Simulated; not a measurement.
# Electron–phonon scattering in GaCuW in the AlB2 type

Question: is the lattice of GaCuW in the AlB2 type stable, and if so, what are its coupling constant and resistivity?

Program: an electronic-structure code. Level of theory: DFT PBE, scalar-relativistic, plane waves, PAW; PAW set soft_1. Results are calculated unless marked as measured.

The structure was built from a prototype and need not be the compound's stable phase.

### 1. The starting structure

The structure is hexagonal, space group P-6m2 (No. 187). The conventional cell has a = 3.729 Å, b = 3.729 Å, c = 3.915 Å, α = 90.00°, β = 90.00°, γ = 120.00°. Nearest to W lie 6 Cu at 2.91 Å and 6 Ga at 2.91 Å. Nearest to Ga lie 3 Cu at 2.15 Å and 6 W at 2.91 Å. Cu has 3 Ga at 2.15 Å and 6 W at 2.91 Å nearest. Farther neighbours are not listed.

Coordinates:

```cif
data_structure
_symmetry_space_group_name_H-M 'P 1'
_symmetry_Int_Tables_number 1
_cell_length_a 3.7287
_cell_length_b 3.7287
_cell_length_c 3.9151
_cell_angle_alpha 90.000
_cell_angle_beta 90.000
_cell_angle_gamma 120.000
_cell_volume 47.14
loop_
_atom_site_label
_atom_site_type_symbol
_atom_site_fract_x
_atom_site_fract_y
_atom_site_fract_z
_atom_site_occupancy
W1 W 0.00000 0.00000 0.00000 1
Ga2 Ga 0.33333 0.66667 0.50000 1
Cu3 Cu 0.66667 0.33333 0.50000 1
```

### 2. Relaxation

Lattice constant and positions set the bands and the force constants, so the cell is relaxed first.

input.yaml reads:

```yaml
crystal:
  lattice:
    - [3.72866, 0.0, 0.0]
    - [-1.86433, 3.22911, 0.0]
    - [0.0, 0.0, 3.91509]
  atoms:
    - { symbol: W, position: [0.0, 0.0, 0.0] }
    - { symbol: Ga, position: [0.33333333, 0.66666667, 0.5] }
    - { symbol: Cu, position: [0.66666667, 0.33333333, 0.5] }
kpoints:
  mp_grid: { grid: [9, 9, 8] }
hamiltonian:
  xc: pbe
  pseudopotentials: { kind: paw, paw: { folder: soft_1 } }
scf:
  occupations: { method: gaussian, width: 0.1 }
output:
  forces: true
  stress: true
  eigenvalues: true
relax:
  adjacent_minimum: "off"
  f_tol: 0.005
  max_steps: 80
  cell: { stress_tol: 0.05 }
```

On the command line:

```console
> dft run input.yaml --threads 4 --pin off --max-ram 12288MiB --backend cpu --events-out ev --progress --plain --runs-dir out
```

Numbers of over 12 decimals in the logs are rounded to 6 here.

Output:

```text
Engine: dft, aarch64-unknown-linux-gnu
Pseudopotentials: kind: paw
Pseudopotential: W, paw, valence charge 14, recommended cutoff 420 eV (normal), soft_1/W.paw
Pseudopotential: Ga, paw, valence charge 13, recommended cutoff 420 eV (normal), soft_1/Ga.paw
Pseudopotential: Cu, paw, valence charge 19, recommended cutoff 420 eV (normal), soft_1/Cu.paw
Functional definition: PBE
  parameter kappa = 0.804
  parameter beta = 0.066725
  exchange = pbe_x(kappa = kappa, mu = beta*pi^2/3)
  correlation = pbe_c(beta = beta)
Crystal: 3 atoms, lattice volume = 47.139 Å³
Basis set: ecut = 420 eV, 925 PW (Γ), exchange–correlation on 50×50×54 points (8 copies of the dense FFT grid, shifted against one another)
Bands: 28, of which v1, the nominal top of the filled ones, is band 23 counted from 1 (22 counted from 0)
Symmetry: 12 space group operations
Space group: P-6m2 (ITA 187), of the structure as read, at distance tolerance 3.6e-5 Å
k-points: 60 of 648 (time reversal used)
Non-local potential: W, projectors of the file, l = 0: 3, l = 1: 2, l = 2: 2, l = 3: 1
Non-local potential: Ga, projectors of the file, l = 0: 2, l = 1: 2, l = 2: 3, l = 3: 1
Non-local potential: Cu, projectors of the file, l = 0: 3, l = 1: 2, l = 2: 3, l = 3: 1
PAW form: soft (Blöchl's): semilocal exchange-correlation on the pseudo side does not see the compensation charge
PAW one-centre angular grid: W, 590 points (default); XC on 64 Gauss nodes
PAW one-centre angular grid: Ga, 590 points (default); XC on 64 Gauss nodes
PAW one-centre angular grid: Cu, 590 points (default); XC on 64 Gauss nodes
Initial density: superposition of atomic densities (chi_scale 0.1, normalization cell, long waves kept (reshape's long-wave potential 0.00 eV rms))
Initial wavefunctions: pseudopotential atomic-orbital guess
Functional: x = pbe(κ = 0.804, μ = 0.219515), c = pbe(β = 0.066725)
SCF iter   1: F=—  HF=-20793.663502 eV  |F-HF|=—  |Δ(HF+E_count)|=         —  Δρ=1.31e-1  dr2=8.52e0  ethr=3.10e-3  ⟨swp⟩=4.3  Hψ=5740  notcnv=0
preconditioner: auto → Kerker (q_TF=auto, 2.717 Å⁻¹)  [metal: Δε(μ)=0.032 eV  Ē_g=10.983 eV  σ=0.100 eV  W_gap=0.18  n_scr=20 (ndim 8)  ℏωp=29.6 eV  f_vac=0.000  D(μ)=0.54/eV (n_scr^D=0)]
SCF iter   2: F=—  HF=-20792.317867 eV  |F-HF|=—  |Δ(HF+E_count)|=    1.35e0  Δρ=5.28e-2  dr2=2.50e0  ethr=3.10e-3  ⟨swp⟩=2.0  Hψ=2970  notcnv=0  defer=41
SCF iter   3: F=—  HF=-20791.865021 eV  |F-HF|=—  |Δ(HF+E_count)|=   4.53e-1  Δρ=5.07e-2  dr2=8.67e-1  ethr=3.10e-3  ⟨swp⟩=2.0  Hψ=2634  notcnv=0  defer=41
SCF iter   4: F=—  HF=-20791.691698 eV  |F-HF|=—  |Δ(HF+E_count)|=   1.73e-1  Δρ=6.42e-3  dr2=1.51e-2  ethr=1.89e-3  ⟨swp⟩=2.1  Hψ=2683  notcnv=0  defer=32
SCF iter   5: F=—  HF=-20791.702026 eV  |F-HF|=—  |Δ(HF+E_count)|=   1.03e-2  Δρ=3.89e-3  dr2=1.69e-2  ethr=3.28e-5  ⟨swp⟩=2.0  Hψ=3434  notcnv=0  defer=30
SCF iter   6: F=—  HF=-20791.699672 eV  |F-HF|=—  |Δ(HF+E_count)|=   2.35e-3  Δρ=1.66e-3  dr2=8.93e-4  ethr=3.28e-5  ⟨swp⟩=2.0  Hψ=2553  notcnv=0  defer=30
SCF iter   7: F=—  HF=-20791.698807 eV  |F-HF|=—  |Δ(HF+E_count)|=   8.65e-4  Δρ=6.68e-4  dr2=2.90e-4  ethr=1.94e-6  ⟨swp⟩=2.0  Hψ=2179  notcnv=0  defer=30
SCF iter   8: F=—  HF=-20791.698739 eV  |F-HF|=—  |Δ(HF+E_count)|=   6.75e-5  Δρ=2.16e-4  dr2=3.23e-5  ethr=6.30e-7  ⟨swp⟩=2.0  Hψ=2214  notcnv=0  defer=30
SCF iter   9: F=—  HF=-20791.698748 eV  |F-HF|=—  |Δ(HF+E_count)|=   8.81e-6  Δρ=5.63e-5  dr2=2.47e-6  ethr=7.01e-8  ⟨swp⟩=2.0  Hψ=2274  notcnv=0  defer=30
SCF iter  10: F=—  HF=-20791.698748 eV  |F-HF|=—  |Δ(HF+E_count)|=   5.48e-7  Δρ=1.77e-5  dr2=2.47e-7  ethr=5.37e-9  ⟨swp⟩=2.0  Hψ=2219  notcnv=0  defer=30
SCF iter  11: F=-20791.698748 eV  HF=-20791.698748 eV  |F-HF|=5.06e-9  |Δ(HF+E_count)|=   8.47e-8  Δρ=4.33e-6  dr2=1.30e-8  ethr=2.17e-10  ⟨swp⟩=6.8  Hψ=6339  notcnv=0
SCF 1 converged in 11 iterations: F = -20791.698748 eV  dr2 = 1.30e-8
  greatest PAW one-centre occupation: 0.999 electrons in one spin orbital (limit 2), on the Cu atom at site 2 (counted from 0), in its partial waves of l = 0
relax step   1: F+E_penalty+E_count = -20791.69874756 eV  Δ(F+E_penalty+E_count) = +0.000e0 eV  max|allowed force component| = 1.419e-16 eV/Å  Δτ_max = 0.0000 Å  P = -4.144 GPa  Ω = 47.139 Å³  (11 SCF iters, dr2 threshold 1.00e-7 eV, accepted)
Crystal: 3 atoms, lattice volume = 45.626 Å³
Basis set: ecut = 420 eV, 889 PW (Γ), exchange–correlation on 50×50×54 points (8 copies of the dense FFT grid, shifted against one another)
Initial density: handed on by an earlier stage of this run
Initial wavefunctions: those handed on with the density
iter 1 solved again at ethr=7.72e-5 eV; its pass at ethr=3.10e-3 eV (dr2=3.55e-2 eV) is discarded
SCF iter   1: F=—  HF=-20792.099848 eV  |F-HF|=—  |Δ(HF+E_count)|=         —  Δρ=1.04e-2  dr2=3.58e-2  ethr=7.72e-5  ⟨swp⟩=2.0  Hψ=9109  notcnv=0
preconditioner: auto → Kerker (q_TF=auto, 2.732 Å⁻¹)  [metal: Δε(μ)=0.007 eV  Ē_g=10.294 eV  σ=0.100 eV  W_gap=0.04  n_scr=20 (ndim 8)  ℏωp=30.1 eV  f_vac=0.000  D(μ)=1.09/eV (n_scr^D=8)]
SCF iter   2: F=—  HF=-20792.095785 eV  |F-HF|=—  |Δ(HF+E_count)|=   4.06e-3  Δρ=2.41e-3  dr2=2.59e-3  ethr=7.72e-5  ⟨swp⟩=2.0  Hψ=1967  notcnv=0
SCF iter   3: F=—  HF=-20792.095220 eV  |F-HF|=—  |Δ(HF+E_count)|=   5.66e-4  Δρ=1.54e-3  dr2=1.25e-3  ethr=5.63e-6  ⟨swp⟩=2.0  Hψ=2040  notcnv=0
SCF iter   4: F=—  HF=-20792.095113 eV  |F-HF|=—  |Δ(HF+E_count)|=   1.07e-4  Δρ=5.13e-4  dr2=7.54e-5  ethr=2.72e-6  ⟨swp⟩=2.0  Hψ=2165  notcnv=0
SCF iter   5: F=—  HF=-20792.095162 eV  |F-HF|=—  |Δ(HF+E_count)|=   4.94e-5  Δρ=2.48e-4  dr2=1.53e-5  ethr=1.64e-7  ⟨swp⟩=2.0  Hψ=2638  notcnv=0
SCF iter   6: F=—  HF=-20792.095151 eV  |F-HF|=—  |Δ(HF+E_count)|=   1.08e-5  Δρ=7.87e-5  dr2=2.58e-6  ethr=3.32e-8  ⟨swp⟩=3.2  Hψ=3091  notcnv=0
SCF iter   7: F=—  HF=-20792.095152 eV  |F-HF|=—  |Δ(HF+E_count)|=   7.57e-7  Δρ=4.48e-5  dr2=5.33e-7  ethr=5.60e-9  ⟨swp⟩=2.0  Hψ=3056  notcnv=0
SCF iter   8: F=-20792.095152 eV  HF=-20792.095152 eV  |F-HF|=2.48e-7  |Δ(HF+E_count)|=   6.93e-8  Δρ=2.78e-5  dr2=2.08e-7  ethr=6.52e-10  ⟨swp⟩=5.9  Hψ=7756  notcnv=0
SCF 2 converged in 8 iterations: F = -20792.095152 eV  dr2 = 2.08e-7
relax step   2: F+E_penalty+E_count = -20792.09515190 eV  Δ(F+E_penalty+E_count) = -3.964e-1 eV  max|allowed force component| = 8.943e-17 eV/Å  Δτ_max = 0.0000 Å  P = -1.907 GPa  Ω = 45.626 Å³  energy of the carried Pulay correction = +6.923e-4 eV  (8 SCF iters, dr2 threshold 3.00e-7 eV, accepted)
Crystal: 3 atoms, lattice volume = 44.766 Å³
Basis set: ecut = 420 eV, 875 PW (Γ), exchange–correlation on 50×50×54 points (8 copies of the dense FFT grid, shifted against one another)
[...]
relax step   5: F+E_penalty+E_count = -20792.91677094 eV  Δ(F+E_penalty+E_count) = -2.087e-1 eV  max|allowed force component| = 9.869e-17 eV/Å  Δτ_max = 0.0000 Å  P = +0.700 GPa  Ω = 43.142 Å³  energy of the carried Pulay correction = +1.804e-3 eV  (8 SCF iters, dr2 threshold 3.00e-7 eV, accepted)
relax step   6: F+E_penalty+E_count = -20793.16964649 eV  Δ(F+E_penalty+E_count) = -2.529e-1 eV  max|allowed force component| = 1.511e-16 eV/Å  Δτ_max = 0.0000 Å  P = +2.560 GPa  Ω = 42.340 Å³  energy of the carried Pulay correction = +2.175e-3 eV  (7 SCF iters, dr2 threshold 3.00e-7 eV, accepted)
relax step   7: F+E_penalty+E_count = -20793.36259302 eV  Δ(F+E_penalty+E_count) = -1.929e-1 eV  max|allowed force component| = 1.789e-16 eV/Å  Δτ_max = 0.0000 Å  P = +4.878 GPa  Ω = 41.645 Å³  energy of the carried Pulay correction = +2.493e-3 eV  (6 SCF iters, dr2 threshold 3.00e-7 eV, accepted)
relax step   8: F+E_penalty+E_count = -20793.32685951 eV  Δ(F+E_penalty+E_count) = +3.573e-2 eV  max|allowed force component| = 7.710e-17 eV/Å  Δτ_max = 0.0000 Å  P = -8.021 GPa  Ω = 44.599 Å³  energy of the carried Pulay correction = +9.082e-4 eV  (7 SCF iters, dr2 threshold 3.00e-7 eV, rejected (line search))
relax step   9: F+E_penalty+E_count = -20793.38283963 eV  Δ(F+E_penalty+E_count) = -2.025e-2 eV  max|allowed force component| = 3.701e-17 eV/Å  Δτ_max = 0.0000 Å  P = +0.348 GPa  Ω = 42.569 Å³  energy of the carried Pulay correction = +1.983e-3 eV  (9 SCF iters, accepted)
relax step  10: F+E_penalty+E_count = -20793.38295058 eV  Δ(F+E_penalty+E_count) = -1.110e-4 eV  max|allowed force component| = 4.318e-17 eV/Å  Δτ_max = 0.0000 Å  P = -0.011 GPa  Ω = 42.648 Å³  energy of the carried Pulay correction = +1.940e-3 eV  (6 SCF iters, dr2 threshold 3.00e-7 eV, accepted)
relax step  11: F+E_penalty+E_count = -20793.39633681 eV  Δ(F+E_penalty+E_count) = -1.339e-2 eV  max|allowed force component| = 4.009e-17 eV/Å  Δτ_max = 0.0000 Å  P = +0.572 GPa  Ω = 42.648 Å³  stress off target by 8.94e-1 GPa  SCF on the basis re-selected at this cell (its energy is not comparable with the rows above)  (8 SCF iters)
relax step  12: F+E_penalty+E_count = -20793.39687695 eV  Δ(F+E_penalty+E_count) = -5.401e-4 eV  max|allowed force component| = 7.401e-17 eV/Å  Δτ_max = 0.0000 Å  P = +0.060 GPa  Ω = 42.773 Å³  energy of the carried Pulay correction = -6.569e-5 eV  (6 SCF iters, dr2 threshold 3.00e-7 eV, accepted)
relax step  13: F+E_penalty+E_count = -20793.39687538 eV  Δ(F+E_penalty+E_count) = +1.577e-6 eV  max|allowed force component| = 4.626e-17 eV/Å  Δτ_max = 0.0000 Å  P = +0.001 GPa  Ω = 42.788 Å³  energy of the carried Pulay correction = -7.342e-5 eV  (6 SCF iters, dr2 threshold 2.10e-8 eV, accepted)
iter 1 solved again at ethr=6.34e-9 eV; its pass at ethr=3.10e-3 eV (dr2=2.92e-6 eV) is discarded
SCF iter   1: F=—  HF=-20793.396900 eV  |F-HF|=—  |Δ(HF+E_count)|=         —  Δρ=2.52e-4  dr2=5.68e-7  ethr=6.34e-9  ⟨swp⟩=3.0  Hψ=10922  notcnv=0
SCF iter   2: F=—  HF=-20793.396943 eV  |F-HF|=—  |Δ(HF+E_count)|=   4.24e-5  Δρ=1.26e-4  dr2=1.47e-7  ethr=1.23e-9  ⟨swp⟩=1.0  Hψ=1680  notcnv=0
SCF iter   3: F=—  HF=-20793.396957 eV  |F-HF|=—  |Δ(HF+E_count)|=   1.43e-5  Δρ=6.85e-6  dr2=9.56e-9  ethr=3.20e-10  ⟨swp⟩=2.0  Hψ=1901  notcnv=0
iter 4 did not close the SCF: its close was put off for the readings that it lacked (scf_convergence_deferred on its scf_iter line)
SCF iter   4: F=-20793.396957 eV  HF=-20793.396957 eV  |F-HF|=1.82e-10  |Δ(HF+E_count)|=   2.62e-9  Δρ=5.12e-7  dr2=1.30e-11  ethr=2.08e-11  ⟨swp⟩=2.0  Hψ=2543  notcnv=0
iter 5 did not close the SCF: its close was put off for the readings that it lacked (scf_convergence_deferred on its scf_iter line)
SCF iter   5: F=-20793.396957 eV  HF=-20793.396957 eV  |F-HF|=7.28e-12  |Δ(HF+E_count)|=  1.71e-10  Δρ=1.35e-7  dr2=2.30e-12  ethr=1.00e-12  ⟨swp⟩=1.0  Hψ=1680  notcnv=0
iter 6 did not close the SCF: its close was put off for the readings that it lacked (scf_convergence_deferred on its scf_iter line)
SCF iter   6: F=-20793.396957 eV  HF=-20793.396957 eV  |F-HF|=3.64e-12  |Δ(HF+E_count)|=  7.28e-12  Δρ=3.27e-8  dr2=2.65e-13  ethr=1.00e-12  ⟨swp⟩=1.0  Hψ=1680  notcnv=0
iter 7 did not close the SCF: its close was put off for the readings that it lacked (scf_convergence_deferred on its scf_iter line)
SCF iter   7: F=-20793.396957 eV  HF=-20793.396957 eV  |F-HF|=7.28e-12  |Δ(HF+E_count)|=  7.28e-12  Δρ=1.07e-8  dr2=1.61e-14  ethr=1.00e-12  ⟨swp⟩=1.0  Hψ=1680  notcnv=0
SCF iter   8: F=-20793.396957 eV  HF=-20793.396957 eV  |F-HF|=7.28e-12  |Δ(HF+E_count)|=  7.28e-12  Δρ=2.23e-9  dr2=5.61e-16  ethr=1.00e-12  ⟨swp⟩=2.1  Hψ=4997  notcnv=0
SCF 14 converged in 8 iterations: F = -20793.396957 eV  dr2 = 5.61e-16
relax step  14: F+E_penalty+E_count = -20793.39695701 eV  Δ(F+E_penalty+E_count) = -8.163e-5 eV  max|allowed force component| = 4.318e-17 eV/Å  Δτ_max = 0.0000 Å  P = +0.001 GPa  Ω = 42.788 Å³  stress off target by 1.04e-2 GPa  SCF on the basis re-selected at this cell (its energy is not comparable with the rows above)  (8 SCF iters)
basis re-selected at this cell: Δ(F+E_penalty+E_count) = -8.163e-5 eV, ΔP = -0.000 GPa vs the last step (what re-selecting the basis moved, of the pressure what is left beyond the Pulay correction that the steps carried, after the strain that the cell walked since its last selection, with what the two solves' SCF thresholds leave and, on support functions, any second-order correction that the steps lacked; it is no m [...]
SCF converged after 8 iterations
Free energy (F): -20793.396957 eV
Harris-Foulkes:  -20793.396957 eV  (|F-HF|=7.28e-12)
Internal energy: -20793.385016 eV  (E = F + TS)
E sigma→0 (E₀):  -20793.390986 eV
Entropy (-TS):   -0.011941 eV (-3.980 meV/atom)
Fermi energy:    17.334837 eV
--- Per-component energies (eV) ---
  E_band       = -448.405809
  E_kinetic    = 795.277484
  E_local      = -6594.115688  (includes V_loc(G=0)·N_el)
  E_nonlocal   = 768.143054
  E_hartree    = 3132.131338
  E_xc         = -400.448647
  E_vxc        = -377.156164  (∫ρ·V_xc dr)
  E_paw        = -12381.061679  (= ΣΔE_a)
  E_vpaw       = -1304.818134  (= ΣTr[D̂ρ^β])
  E_aug_tail   = 0.000965  (compensation charges beyond the density's cutoff)
  E_ewald      = -6113.311843
  E_smearing   = -0.011941  (= −TS)
  E_closure    = 0.000000  (closes the sum)
  Σ components = -20793.396957   (vs F -20793.396957, Δ=0.00e0)
--- Forces (eV/Å), atoms counted from 1 ---
  atom   1  W      0.00000000    -0.00000000     0.00000000
  atom   2  Ga     0.00000000    -0.00000000     0.00000000
  atom   3  Cu     0.00000000     0.00000000     0.00000000
  max |Σ_I F_I| component: 1.85e-17 eV/Å
--- Stress (GPa, compression-positive) ---
       -0.004006      -0.000000       0.000000
       -0.000000      -0.004006       0.000000
        0.000000       0.000000       0.010403
  P = ⅓ Tr σ = 0.0008 GPa (0.008 kbar)
--- Band table (eV; the first three rows and the last of 60) ---
  k-point 0: bands = [... 19 lower, 14.5102, 14.5575, 14.5575, 18.9962, 19.6613, 19.6613, 20.8756, 20.8756, ... 1 higher]
  k-point 1: bands = [... 19 lower, 15.0134, 15.0134, 15.0438, 18.3564, 18.3564, 19.1694, 22.3576, 22.3576, ... 1 higher]
  k-point 2: bands = [... 19 lower, 15.8198, 15.8198, 16.2391, 17.0617, 17.0617, 19.6403, 20.5761, 23.1241, ... 1 higher]
  k-point 59: bands = [... 19 lower, 14.8160, 15.3628, 15.8333, 16.6266, 18.3603, 19.7774, 20.0235, 20.1010, ... 1 higher]
--- Relaxed structure (12 steps of the walk, 11 accepted, 2 SCFs on fresh bases) ---
  F+E_penalty+E_count = -20793.39695701 eV   max|allowed force component| = 4.318e-17 eV/Å   (the final SCF, on the basis selected at the relaxed cell)
  cell:  # Å, volume = 42.7877 Å³
    - [4.233303, 0, 0.0]
    - [-2.116651, 3.666148, 0.0]
    - [0.0, 0.0, 2.756957]
  atoms:
    - { symbol: W, position: [0, 0, 0.0] }
    - { symbol: Ga, position: [0.333333, 0.666667, 0.5] }
    - { symbol: Cu, position: [0.666667, 0.333333, 0.5] }
```

Wall time 33 s (4 threads of Arm Neoverse V2, shared host); peak memory 0.45 GiB.

The steps of the relaxation:

| step | energy less that of the first step (eV) | largest force component (eV/Å) | pressure (GPa) | volume (Å³) |
| --- | --- | --- | --- | --- |
| 1 | 0.0000 | 0.0000 | -4.14 | 47.14 |
| 2 | -0.3964 | 0.0000 | -1.91 | 45.63 |
| 3 | -0.7513 | 0.0000 | -1.61 | 44.77 |
| 4 | -1.0093 | 0.0000 | 0.78 | 43.58 |
| 5 | -1.2180 | 0.0000 | 0.70 | 43.14 |
| 6 | -1.4709 | 0.0000 | 2.56 | 42.34 |
| 7 | -1.6638 | 0.0000 | 4.88 | 41.65 |
| 8 | -1.6281 | 0.0000 | -8.02 | 44.60 |
| 9 | -1.6841 | 0.0000 | 0.35 | 42.57 |
| 10 | -1.6842 | 0.0000 | -0.01 | 42.65 |
| 11* | -1.6976 | 0.0000 | 0.57 | 42.65 |
| 12 | -1.6981 | 0.0000 | 0.06 | 42.77 |
| 13 | -1.6981 | 0.0000 | 0.00 | 42.79 |
| 14* | -1.6982 | 0.0000 | 0.00 | 42.79 |

Relaxation steps marked * repeat the geometry before them on a plane-wave basis chosen anew for their cell, so energy and pressure can jump there. Relaxation step 8 was tried and not accepted.

Forces are held to the 12 operations that the run works with; a distortion that breaks them can't arise in this run.

| cell as run | before | after | change |
| --- | --- | --- | --- |
| a (Å) | 3.729 | 4.233 | +13.5 % |
| b (Å) | 3.729 | 4.233 | +13.5 % |
| c (Å) | 3.915 | 2.757 | -29.6 % |
| volume (Å³/atom) | 15.71 | 14.26 | -9.2 % |

The relaxed structure:

```xyz
3
Lattice="4.2333 0.0000 0.0000 -2.1167 3.6661 0.0000 0.0000 0.0000 2.7570" Properties=species:S:1:pos:R:3 pbc="T T T"
W     0.0000    0.0000    0.0000
Ga    0.0000    2.4441    1.3785
Cu    2.1167    1.2220    1.3785
```

This step gave:

```
pressure          : 7.97e-4 GPa
volume per atom   : 14.26 Å³/atom
metallic on mesh  : yes
gap on the k-mesh : 0 eV
```

The largest force is now zero by symmetry and the largest stress component 0.010 GPa.

### 3. Relaxing cell and atoms

The cell moved far, so the relaxation is started again from the new cell to confirm it.

input.yaml, the sections that differ from step 2:

```yaml
crystal:
  lattice:
    - [4.2333028259, 0.0, 0.0]
    - [-2.1166514129, 3.6661477891, 0.0]
    - [0.0, 0.0, 2.7569567429]
  atoms:
    - { symbol: W, position: [0.0, 0.0, 0.0] }
    - { symbol: Ga, position: [0.3333333333, 0.6666666667, 0.5] }
    - { symbol: Cu, position: [0.6666666667, 0.3333333333, 0.5] }
kpoints:
  mp_grid: { grid: [9, 9, 10] }
# hamiltonian, scf, output, relax: as in step 2
```

Output:

```text
[the first part of the log is left out]
  E_vxc        = -377.204759  (∫ρ·V_xc dr)
  E_paw        = -12380.934946  (= ΣΔE_a)
  E_vpaw       = -1304.593770  (= ΣTr[D̂ρ^β])
  E_aug_tail   = 0.000905  (compensation charges beyond the density's cutoff)
  E_ewald      = -6114.476885
  E_smearing   = -0.011439  (= −TS)
  E_closure    = 0.000000  (closes the sum)
  Σ components = -20793.396938   (vs F -20793.396938, Δ=0.00e0)
[...]
--- Stress (GPa, compression-positive) ---
        0.036312       0.000000       0.000000
        0.000000       0.036312       0.000000
        0.000000       0.000000       0.042509
  P = ⅓ Tr σ = 0.0384 GPa (0.384 kbar)
--- Band table (eV; the first three rows and the last of 72) ---
[...]
--- Relaxed structure (3 steps of the walk, 3 accepted, 1 SCFs on fresh bases) ---
[...]
cell:  # Å, volume = 42.7590 Å³
    - [4.230417, -2.8847620810237015e-11, 0.0]
    - [-2.115208, 3.663649, 0.0]
    - [0.0, 0.0, 2.758867]
  atoms:
    - { symbol: W, position: [0, 0, 0.0] }
    - { symbol: Ga, position: [0.333333, 0.666667, 0.5] }
    - { symbol: Cu, position: [0.666667, 0.333333, 0.5] }
```

Elapsed: 9 s, on 4 threads; peak memory 0.46 GiB; 34 s of CPU time.

Little changed from the start: no atom moved by 0.005 Å and no cell edge by 0.1 %.

Numbers from this step:

```yaml
pressure: 0.03838 GPa
volume_per_atom: 14.25 Å³/atom
```

The largest force is now zero by symmetry and the largest stress component 0.043 GPa.

(Continued in part 2 of 4.)

[Logs are printed without paths, hosts, clocks, repeated set-up lines and the standing remarks that a program may print on its own settings, such as how far it seeks lower states.]

[Hosts, paths, dates, database ids (printed as entryN), source tags and the programs' standing remarks are cut or masked in the printed files.]
